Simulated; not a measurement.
# Simulated STM of Cr monolayer on Nb(110), started antiferromagnetic, part 4 of 5

Wanted: filled- and empty-state images of Cr monolayer on Nb(110), started antiferromagnetic.

Plane-wave DFT, PBE, built-in PAW (the session's first sound run).

So far, work function, upper face (eV): step 2 (relaxation, PBE) 3.94; step 3 (band densities for the images, PBE) 3.93; step 4 (another functional: hamiltonian.xc = "lda") 4.25.

## (5) Another functional: hamiltonian.xc = "rpbe"

This step: plane-wave DFT, RPBE, built-in PAW; Tersoff-Hamann images, but for the change named below.

The geometry is kept and the functional is RPBE; other changes against the main runs: but for the change named below files.

Contents of input.yaml:

```yaml
crystal:
  lattice:
    - [4.6669047558, 0.0, 0.0]
    - [0.0, 3.3, 0.0]
    - [0.0, 0.0, 26.1203839893]
  atoms:
    - { symbol: Nb, position: [0.0, 0.0, 0.3254163493] }
    - { symbol: Nb, position: [0.5, 0.5, 0.3254163493] }
    - { symbol: Nb, position: [0.0, 0.5, 0.4147508851] }
    - { symbol: Nb, position: [0.5, 0.0, 0.4147508851] }
    - { symbol: Nb, position: [0.0, 0.0, 0.5046405409] }
    - { symbol: Nb, position: [0.5, 0.5, 0.5046405575] }
    - { symbol: Nb, position: [0.0, 0.5, 0.5946384038] }
    - { symbol: Nb, position: [0.5, 0.0, 0.594638421] }
    - { symbol: Cr, position: [0.0, 0.0, 0.6750540191], spin: 3.0 }
    - { symbol: Cr, position: [0.5, 0.5, 0.6750540347], spin: -3.0 }
magnetization:
  spin_polarized: true
kpoints:
  mp_grid: { grid: [14, 18, 1] }
hamiltonian:
  xc: rpbe
scf:
  occupations: { method: fermi_dirac, width: 0.05 }
  convergence: { dr2_threshold: 1.0e-09 }
  n_extra_bands: 22
efield:
  axis: 3
  dipole_correction: true
  ramp_position: 0.97
  ramp_width: 0.06
output:
  band_densities: [{ e_range: [-1.0, 0] }, { e_range: [0, 1.0] }]
  write_potential: true
  write_density: true
  volumetric_format: npy
```

Launch:

```
$ dft run input.yaml --threads 8 --pin off --max-ram 12288MiB --backend cpu --events-out ev --progress --plain --runs-dir out
```

Numbers of over 12 decimals in the logs are rounded to 6 here.

The log of the run:

```text
[...]
Crystal: 10 atoms, lattice volume = 402.274 Å³
Basis set: ecut = 420 eV, 7915 PW (Γ)
Bands: 88, of which v1, the nominal top of the filled ones, is band 66 counted from 1 (65 counted from 0)
Symmetry: 4 space group operations
k-points: 80 of 252
[...]
Starting moments: Σ|m| = 6 μB on 2 of 10 sites
[...]
SCF iter   1: F=—  HF=-43240.912318 eV  |F-HF|=—  |Δ(HF+E_count)|=         —  Δρ=3.85e-2 (↑3.85e-2 ↓3.85e-2)  dr2=1.47e2  dr2_m=1.20e-1  M=-0.000 μB ∫|m|=5.821 μB  β_m=0.30  ethr=3.10e-3  p=-0.000 e·Å  D=-2.39e-7 V/Å  ΔV_dip=0.00 eV  dr2_dipole=1.91e0  V_vac-E_F(+/−)=6.70/6.70 eV  ⟨swp⟩=8.8  Hψ=67264  notcnv=0  defer=322
[...]
SCF iter  16: F=-43233.542152 eV  HF=-43233.542152 eV  |F-HF|=3.49e-10  |Δ(HF+E_count)|=  9.82e-10  Δρ=1.97e-7 (↑1.97e-7 ↓1.90e-7)  dr2=3.43e-10  dr2_m=1.11e-10  M=-0.000 μB ∫|m|=7.571 μB  ethr=1.00e-12  p=0.055 e·Å  D=2.46e-2 V/Å  ΔV_dip=-0.64 eV  dr2_dipole=1.40e-11  V_vac-E_F(+/−)=3.77/4.42 eV  ⟨swp⟩=12.0  Hψ=67277  notcnv=0
SCF 1 converged in 16 iterations: F = -43233.542152 eV  dr2 = 3.43e-10
[...]
SCF converged after 16 iterations
Magnetization: -0.0000 μB (66.0000 up, 66.0000 down)
Absolute magnetization: 7.5753 μB (∫|ρ↑−ρ↓|, with the PAW one-centre terms)
[...]
Per-site moments (μB) at R_I (Å): [(0.012887, 1.178877), (-0.012887, 1.178877), (0.012111, 1.178877), (-0.012111, 1.178877), (-0.067499, 1.178877), (0.067499, 1.178877), (-0.229021, 1.101811), (0.229021, 1.101811), (3.006378, 1.101811), (-3.006379, 1.101811)]
Free energy (F): -43233.542152 eV
[...]
Internal energy: -43233.428917 eV  (E = F + TS)
E sigma→0 (E₀):  -43233.485535 eV
Entropy (-TS):   -0.113236 eV (-11.324 meV/atom)
Fermi energy:    5.308526 eV
Dipole field:    D = 0.024613 V/Å  (p = 0.054718 e·Å, saw-weighted, corrected)
Work function:   Φ+ = 3.7741 eV   Φ− = 4.4170 eV
[...]
--- Band table (eV; the first three rows and the last of 160) ---
  k-point 0 ↑: bands = [... 62 lower, 5.2717, 5.3640, 5.3928, 5.4894, 6.0766, 6.0820, 6.2531, 6.5446, ... 18 higher]
  k-point 1 ↑: bands = [... 62 lower, 5.1535, 5.3045, 5.3791, 5.4823, 5.9861, 6.0676, 6.2206, 6.4963, ... 18 higher]
  k-point 2 ↑: bands = [... 62 lower, 4.9030, 5.1145, 5.3419, 5.4621, 5.8136, 5.9379, 6.1250, 6.4344, ... 18 higher]
  k-point 79 ↓: bands = [... 62 lower, 5.1174, 5.3430, 5.4955, 6.1582, 6.2190, 6.2247, 6.3248, 6.8495, ... 18 higher]
--- Band densities, each state counted as filled ---
  window                                       electrons  max residual (eV)  cut levels
  e_range: [-1, 0]                   7.960317 + 7.960317             3.1e-6           0
  e_range: [0, 1]                    4.611111 + 4.611111             4.6e-4           0
```

Run time: 3.2 min. Hardware: 8 threads of Arm Neoverse V2, shared host; peak memory 5.8 GiB; 25 min of CPU time.

Numbers from this step:

```yaml
energy_at_zero_smearing: -43233.4855 eV
work_function_upper_face: 3.774 eV
work_function_lower_face: 4.417 eV
dipole_along_the_normal: 0.05472 e·Å
decay_constant_at_minus_1_v: 1.066 Å⁻¹
decay_constant_at_plus_1_v: 0.9202 Å⁻¹
step_between_the_vacuum_levels: -0.6429 eV
```

Tip height over the top atom over a1 and a2. Constant current at the density 7.564e-04 e/Å^3, sample bias -1 V.

Ten even steps from '_' (2.989 Å) to '@' (3.008 Å):
```
--==##@@@@%%==..__..==%%@@@@##==
--==**@@@@%%==..__..==%%@@@@**==
::--**@@@@%%==..__..==%%@@@@**--
::--**%%@@%%++..__..++%%@@%%**--
..--++%%@@%%++::__::++%%@@%%++--
..::++%%@@%%++::..::++%%@@%%++::
__::++%%@@%%++--..--++%%@@%%++::
__..++%%@@%%**--::--**%%@@%%++..
__..==%%@@@@**--::--**@@@@%%==..
__..==%%@@@@**==--==**@@@@%%==..
__..==%%@@@@##==--==##@@@@%%==..
__..==%%@@@@##==--==##@@@@%%==..
__..==%%@@@@##==--==##@@@@%%==..
__..==%%@@@@**==--==**@@@@%%==..
__..==%%@@@@**--::--**@@@@%%==..
__..++%%@@%%**--::--**%%@@%%++..
__::++%%@@%%++--..--++%%@@%%++::
..::++%%@@%%++::..::++%%@@%%++::
..--++%%@@%%++::__::++%%@@%%++--
::--**%%@@%%++..__..++%%@@%%**--
::--**@@@@%%==..__..==%%@@@@**--
--==**@@@@%%==..__..==%%@@@@**==
--==##@@@@%%==..__..==%%@@@@##==
--==##@@@@%%==..__..==%%@@@@##==
```
Columns: a1 from 0 to 0.938; rows upwards: a2 from 0 to 0.958.

Tip height over the top atom over a1 and a2. Constant current at the density 7.564e-04 e/Å^3, sample bias -1 V, tip polarisation 0.4 along the up spin.

Values in Å, 22 rows by 16 columns, each cell a mean:
```
3.06 3.06 3.05 3.04 3.03 3.01 2.98 2.96 2.96 2.96 2.98 3.01 3.03 3.04 3.05 3.06
3.05 3.05 3.05 3.04 3.02 3.00 2.98 2.96 2.95 2.96 2.98 3.00 3.02 3.04 3.05 3.05
3.05 3.05 3.05 3.04 3.02 3.00 2.98 2.96 2.95 2.96 2.98 3.00 3.02 3.04 3.05 3.05
3.05 3.05 3.04 3.03 3.02 3.00 2.97 2.95 2.95 2.95 2.97 3.00 3.02 3.03 3.04 3.05
3.04 3.04 3.03 3.03 3.01 2.99 2.97 2.95 2.94 2.95 2.97 2.99 3.01 3.03 3.03 3.04
3.04 3.03 3.03 3.02 3.01 2.98 2.96 2.94 2.94 2.94 2.96 2.98 3.01 3.02 3.03 3.03
3.03 3.03 3.02 3.02 3.00 2.98 2.96 2.94 2.93 2.94 2.96 2.98 3.00 3.02 3.02 3.03
3.03 3.02 3.02 3.01 2.99 2.97 2.95 2.93 2.93 2.93 2.95 2.97 2.99 3.01 3.02 3.02
3.02 3.02 3.02 3.01 2.99 2.97 2.95 2.93 2.92 2.93 2.95 2.97 2.99 3.01 3.02 3.02
3.02 3.02 3.01 3.00 2.99 2.97 2.95 2.93 2.92 2.93 2.95 2.97 2.99 3.00 3.01 3.02
3.02 3.02 3.01 3.00 2.99 2.97 2.94 2.93 2.92 2.93 2.94 2.97 2.99 3.00 3.01 3.02
3.02 3.02 3.01 3.00 2.99 2.97 2.95 2.93 2.92 2.93 2.95 2.97 2.99 3.00 3.01 3.02
3.02 3.02 3.02 3.01 2.99 2.97 2.95 2.93 2.92 2.93 2.95 2.97 2.99 3.01 3.02 3.02
3.03 3.02 3.02 3.01 2.99 2.97 2.95 2.93 2.93 2.93 2.95 2.97 2.99 3.01 3.02 3.02
3.03 3.03 3.02 3.01 3.00 2.98 2.96 2.94 2.93 2.94 2.96 2.98 3.00 3.01 3.02 3.03
3.04 3.03 3.03 3.02 3.00 2.98 2.96 2.94 2.94 2.94 2.96 2.98 3.00 3.02 3.03 3.03
3.04 3.04 3.03 3.03 3.01 2.99 2.97 2.95 2.94 2.95 2.97 2.99 3.01 3.03 3.03 3.04
3.05 3.04 3.04 3.03 3.02 2.99 2.97 2.95 2.95 2.95 2.97 2.99 3.02 3.03 3.04 3.04
3.05 3.05 3.05 3.04 3.02 3.00 2.98 2.96 2.95 2.96 2.98 3.00 3.02 3.04 3.05 3.05
3.05 3.05 3.05 3.04 3.02 3.00 2.98 2.96 2.95 2.96 2.98 3.00 3.02 3.04 3.05 3.05
3.06 3.06 3.05 3.04 3.03 3.01 2.98 2.96 2.96 2.96 2.98 3.01 3.03 3.04 3.05 3.06
3.06 3.06 3.05 3.04 3.03 3.01 2.98 2.96 2.96 2.96 2.98 3.01 3.03 3.04 3.05 3.06
```
Columns: a1 from 0 to 0.938; rows upwards: a2 from 0 to 0.958.

Tip height over the top atom over a1 and a2. Constant current at the density 1.830e-03 e/Å^3, sample bias +1 V.

Ten even steps from '0' (2.973 Å) to '9' (3.019 Å):
```
9998642000246899
9988642101246889
8887653111356788
7777654323456777
6666655434556666
5556665555566655
3455666666666554
2345677777776543
1135678888876531
0124688999886421
0024689999986420
0024689999986420
0024689999986420
0124688999886421
1135678888876531
2345677777776543
3455666666666554
5556665555566655
6666655434556666
7777654323456777
8887653111356788
9988642101246889
9998642000246899
9998642000246899
```
Columns: a1 from 0 to 0.938; rows upwards: a2 from 0 to 0.958.

Tip height over the top atom over a1 and a2. Constant current at the density 1.830e-03 e/Å^3, sample bias +1 V, tip polarisation 0.4 along the up spin.

Values in Å, 22 rows by 16 columns, each cell a mean:
```
3.11 3.10 3.08 3.06 3.02 2.98 2.94 2.91 2.90 2.91 2.94 2.98 3.02 3.06 3.08 3.10
3.10 3.10 3.08 3.06 3.02 2.98 2.94 2.91 2.90 2.91 2.94 2.98 3.02 3.06 3.08 3.10
3.10 3.09 3.08 3.05 3.02 2.98 2.94 2.91 2.90 2.91 2.94 2.98 3.02 3.05 3.08 3.09
3.09 3.08 3.07 3.04 3.01 2.98 2.94 2.91 2.90 2.91 2.94 2.98 3.01 3.04 3.07 3.08
3.08 3.07 3.06 3.04 3.01 2.97 2.94 2.91 2.90 2.91 2.94 2.97 3.01 3.04 3.06 3.07
3.07 3.06 3.05 3.03 3.00 2.97 2.93 2.91 2.90 2.91 2.93 2.97 3.00 3.03 3.05 3.06
3.06 3.05 3.04 3.02 2.99 2.96 2.93 2.91 2.90 2.91 2.93 2.96 2.99 3.02 3.04 3.05
3.05 3.05 3.03 3.02 2.99 2.96 2.93 2.91 2.90 2.91 2.93 2.96 2.99 3.02 3.03 3.05
3.04 3.04 3.03 3.01 2.99 2.96 2.93 2.91 2.90 2.91 2.93 2.96 2.99 3.01 3.03 3.04
3.04 3.03 3.02 3.01 2.98 2.96 2.93 2.91 2.90 2.91 2.93 2.96 2.98 3.01 3.02 3.03
3.04 3.03 3.02 3.00 2.98 2.96 2.93 2.91 2.90 2.91 2.93 2.96 2.98 3.00 3.02 3.03
3.04 3.03 3.02 3.01 2.98 2.96 2.93 2.91 2.90 2.91 2.93 2.96 2.98 3.01 3.02 3.03
3.04 3.04 3.03 3.01 2.98 2.96 2.93 2.91 2.90 2.91 2.93 2.96 2.98 3.01 3.03 3.04
3.05 3.04 3.03 3.01 2.99 2.96 2.93 2.91 2.90 2.91 2.93 2.96 2.99 3.01 3.03 3.04
3.06 3.05 3.04 3.02 2.99 2.96 2.93 2.91 2.90 2.91 2.93 2.96 2.99 3.02 3.04 3.05
3.07 3.06 3.05 3.03 3.00 2.97 2.93 2.91 2.90 2.91 2.93 2.97 3.00 3.03 3.05 3.06
3.08 3.07 3.06 3.04 3.01 2.97 2.94 2.91 2.90 2.91 2.94 2.97 3.01 3.04 3.06 3.07
3.09 3.08 3.07 3.04 3.01 2.97 2.94 2.91 2.90 2.91 2.94 2.97 3.01 3.04 3.07 3.08
3.10 3.09 3.07 3.05 3.02 2.98 2.94 2.91 2.90 2.91 2.94 2.98 3.02 3.05 3.07 3.09
3.10 3.10 3.08 3.06 3.02 2.98 2.94 2.91 2.90 2.91 2.94 2.98 3.02 3.06 3.08 3.10
3.11 3.10 3.08 3.06 3.02 2.98 2.94 2.91 2.90 2.91 2.94 2.98 3.02 3.06 3.08 3.10
3.11 3.10 3.09 3.06 3.02 2.98 2.94 2.91 2.90 2.91 2.94 2.98 3.02 3.06 3.09 3.10
```
Columns: a1 from 0 to 0.938; rows upwards: a2 from 0 to 0.958.

Site moment by atom:

| atom | site moment (μB) |
| --- | --- |
| Nb1 | 0.01 |
| Nb2 | -0.01 |
| Nb3 | 0.01 |
| Nb4 | -0.01 |
| Nb5 | -0.07 |
| Nb6 | 0.07 |
| Nb7 | -0.23 |
| Nb8 | 0.23 |
| Cr9 | 3.01 |
| Cr10 | -3.01 |

The work function comes to 3.77 eV, -0.15 eV from the first level.

## (6) The same run with other settings

This step: plane-wave DFT, PBE, built-in PAW; Tersoff-Hamann images.

A run with a changed input: it repeats the earlier run that gave the images with kpoints.mp_grid.grid from [14, 18, 1] to [3, 5, 1]; its output block differs too.

Changes to input.yaml since step 5:

```diff
@@ -19,5 +19,5 @@
 kpoints:
-  mp_grid: { grid: [14, 18, 1] }
+  mp_grid: { grid: [3, 5, 1] }
 hamiltonian:
-  xc: rpbe
+  xc: pbe
 scf:
```

The log of the run:

```text
[...]
Crystal: 10 atoms, lattice volume = 402.274 Å³
Basis set: ecut = 420 eV, 7915 PW (Γ)
Bands: 88, of which v1, the nominal top of the filled ones, is band 66 counted from 1 (65 counted from 0)
Symmetry: 4 space group operations
k-points: 6 of 15
[...]
Starting moments: Σ|m| = 6 μB on 2 of 10 sites
[...]
SCF iter   1: F=—  HF=-43176.394614 eV  |F-HF|=—  |Δ(HF+E_count)|=         —  Δρ=3.95e-2 (↑3.95e-2 ↓3.95e-2)  dr2=1.52e2  dr2_m=1.95e-1  M=0.000 μB ∫|m|=5.667 μB  β_m=0.30  ethr=3.10e-3  p=-0.000 e·Å  D=-2.39e-7 V/Å  ΔV_dip=0.00 eV  dr2_dipole=3.96e0  V_vac-E_F(+/−)=6.80/6.80 eV  ⟨swp⟩=8.8  Hψ=5021  notcnv=0  defer=26
[...]
SCF iter  16: F=-43168.792244 eV  HF=-43168.792244 eV  |F-HF|=5.97e-10  |Δ(HF+E_count)|=  7.28e-11  Δρ=1.17e-7 (↑1.17e-7 ↓8.14e-8)  dr2=3.50e-10  dr2_m=1.40e-11  M=0.000 μB ∫|m|=7.572 μB  ethr=1.00e-12  p=0.059 e·Å  D=2.66e-2 V/Å  ΔV_dip=-0.69 eV  dr2_dipole=9.74e-11  V_vac-E_F(+/−)=3.85/4.55 eV  ⟨swp⟩=12.2  Hψ=4696  notcnv=0
SCF 1 converged in 16 iterations: F = -43168.792244 eV  dr2 = 3.50e-10
[...]
SCF converged after 16 iterations
Magnetization: 0.0000 μB (66.0000 up, 66.0000 down)
Absolute magnetization: 7.5728 μB (∫|ρ↑−ρ↓|, with the PAW one-centre terms)
[...]
Per-site moments (μB) at R_I (Å): [(0.033327, 1.178877), (-0.033318, 1.178877), (0.041109, 1.178877), (-0.041109, 1.178877), (-0.073205, 1.178877), (0.073206, 1.178877), (-0.255598, 1.101811), (0.255598, 1.101811), (2.923513, 1.101811), (-2.923514, 1.101811)]
Free energy (F): -43168.792244 eV
[...]
Internal energy: -43168.687590 eV  (E = F + TS)
E sigma→0 (E₀):  -43168.739917 eV
Entropy (-TS):   -0.104654 eV (-10.465 meV/atom)
Fermi energy:    5.227619 eV
Dipole field:    D = 0.026577 V/Å  (p = 0.059083 e·Å, saw-weighted, corrected)
Work function:   Φ+ = 3.8527 eV   Φ− = 4.5469 eV
[...]
--- Band table (eV; the first three rows and the last of 12) ---
  k-point 0 ↑: bands = [... 62 lower, 5.1457, 5.2308, 5.2675, 5.3575, 5.9571, 5.9724, 6.1481, 6.4024, ... 18 higher]
  k-point 1 ↑: bands = [... 62 lower, 4.6853, 4.7540, 5.1400, 5.1481, 5.3466, 5.6649, 5.7471, 6.0103, ... 18 higher]
  k-point 2 ↑: bands = [... 62 lower, 4.5684, 4.6231, 4.6796, 5.0109, 5.0906, 5.1763, 5.3706, 5.6035, ... 18 higher]
  k-point 5 ↓: bands = [... 62 lower, 4.7616, 4.9830, 5.1309, 5.3698, 5.4753, 5.6732, 5.9366, 6.1853, ... 18 higher]
--- Band densities, each state counted as filled ---
  window                                       electrons  max residual (eV)  cut levels
  e_range: [-1, 0]                   8.000000 + 8.000000             2.5e-6           0
  e_range: [0, 1]                    5.200000 + 5.200000             1.4e-4           0
```

Wall time 17 s (8 threads); peak memory 1.7 GiB.

| quantity | this run | earlier run | difference |
| --- | --- | --- | --- |
| work function, upper face (eV) | 3.853 | 3.927 | -0.074 |
| work function, lower face (eV) | 4.547 | 4.549 | -0.0020 |
| dipole along the normal (e·Å) | 0.05908 | 0.05291 | 0.0062 |
| decay constant at -1 V (Å⁻¹) | 1.112 | 1.101 | 0.012 |
| corrugation at -1 V, setpoint from 3 Å (Å) | 0.01863 | 0.01673 | 0.0019 |
| corrugation at -1 V, setpoint from 3 Å, polarised tip (Å) | 0.1015 | 0.1252 | -0.024 |
| decay constant at +1 V (Å⁻¹) | 0.9519 | 0.9610 | -0.0092 |
| corrugation at +1 V, setpoint from 3 Å (Å) | 0.03546 | 0.04512 | -0.0097 |

What moves beyond 0.01 in its unit (for the dipole 0.5 % and 5e-5 e·Å, for corrugations under 0.1 Å a tenth of their size): dipole along the normal (+0.00617 e·Å), work function, upper face (-0.0745 eV), corrugation at -1 V, setpoint from 3 Å, polarised tip (-0.0237 Å), corrugation at +1 V, setpoint from 3 Å (-0.00966 Å) and decay constant at -1 V (+0.0116 Å⁻¹).

The change shows in the results, which are not taken further.

(Continued in part 5 of 5.)

[Logs are printed without paths, hosts, clocks, repeated set-up lines and the standing remarks that a program may print on its own settings, such as how far it seeks lower states.]

[Hosts, paths, dates, database ids (printed as entryN), source tags and the programs' standing remarks are cut or masked in the printed files.]
